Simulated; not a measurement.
# SnPb (model cell, started as rocksalt type), mode at q = (0, -0.5, -0.5) of 22.9i cm⁻¹, pattern of space group no. 11: energy from the parent against largest atomic shift, fitted and tested on a withheld row

System: SnPb (model cell, started as rocksalt type), mode at q = (0, -0.5, -0.5) of 22.9i cm⁻¹, pattern of space group no. 11, 2 Pb and 2 Sn in the cell. Cell as run: a = 4.400, b = 4.400, c = 6.222 Å, angles 90.0, 90.0, 90.0°, 4 atoms. From the study “What SnPb (model cell, started as rocksalt type) distorts into”.

Method: DFT PBEsol, scalar-relativistic, plane waves, PAW; PAW set soft_1. Settings shared by all rows: cutoff 420 eV, Methfessel-Paxton occupations, smearing width 0.2 eV. Each path keeps the symmetry of its pattern, so a lower phase may lie along a pattern not tried. Spin-orbit coupling is left out, which can matter for the heavy elements here. A phonon run warned that its eigensolver left some bands unconverged in a pass. The starting cell was built on a prototype and not taken from a measurement, so the phase need not exist.

Computed values, one withheld:

```tsv
largest atomic shift (Å)	energy from the parent (meV/atom)
0	0.00
0.04	-0.21
0.08	-0.83
0.14	-2.59
0.22	-6.42
0.32	-12.13
0.45	-18.76
0.6	?
```

Q: What energy from the parent should the row at largest atomic shift = 0.6 Å hold? Fit a suitable law to the other rows.

**Law.** Measured from the parent, where it is zero, the energy is expanded in even powers of the amplitude, as for a mode whose two signs are alike. In symbols, E = c2 u² + c4 u⁴ + c6 u⁶, with energy from the parent in meV/atom.

**Fit.** Least squares on 6 rows gives c2 = -140.625, c4 = 190.997 and c6 = 227.171.

```tsv
largest atomic shift (Å)	computed	fit	computed − fit
0.04	-0.21	-0.225	0.015
0.08	-0.83	-0.892	0.062
0.14	-2.59	-2.681	0.091
0.22	-6.42	-6.333	-0.087
0.32	-12.13	-12.153	0.023
0.45	-18.76	-18.758	-0.002
```

The quadratic term is negative, so the parent is unstable along this mode; the fit's minimum lies at u = 0.503 Å, 19.7 meV/atom down.

**Prediction.** At largest atomic shift = 0.6 Å the law predicts -15.273 meV/atom. The computed value is -23.23 meV/atom, 7.957 below the prediction (52.1 % of it). The row lies beyond the fitted rows, so this is an extrapolation. The miss is 140 times the rms residual of the fit, 0.058.

So the prediction fails: the law follows the fitted rows but not this one.

Wall times in the study that this comes from, which may hold more runs than are used here (PBEsol, SnPb, cutoff 420 eV), all on 4 threads of Arm Neoverse V1, shared host:

| run | atoms | k-mesh | q-mesh | runs | wall time |
| --- | --- | --- | --- | --- | --- |
| SCF | 2 | 6×6×6 | – | 1 | 0.56 s |
| cell relaxation | 2 | 6×6×6 | – | 1 | 1.4 s |
| cell relaxation | 2 | 12×12×12 | – | 2 | 3.2 to 5.4 s each |
| DFPT phonons | 2 | 12×12×12 | – | 1 | 14 s |
| DFPT phonons | 2 | 12×12×12 | 4×4×4 | 1 | 6.9 min |
| SCF | 4 | 10×10×8 | – | 32 | 6.6 to 17 s each |
| cell relaxation | 4 | 10×10×8 | – | 4 | 49 s to 2.4 min each |
| cell relaxation | 4 | 10×10×6 | – | 1 | 34 s |
| DFPT phonons | 4 | 10×10×6 | – | 1 | 79 s |
| cell relaxation | 2 | 12×12×10 | – | 1 | 29 s |
| DFPT phonons | 2 | 12×12×10 | – | 1 | 38 s |
| DFPT phonons | 4 | 10×10×8 | – | 1 | 1.8 min |

[Logs are printed without paths, hosts, clocks, repeated set-up lines and the standing remarks that a program may print on its own settings, such as how far it seeks lower states.]

[Hosts, paths, dates, database ids (printed as entryN), source tags and the programs' standing remarks are cut or masked in the printed files.]
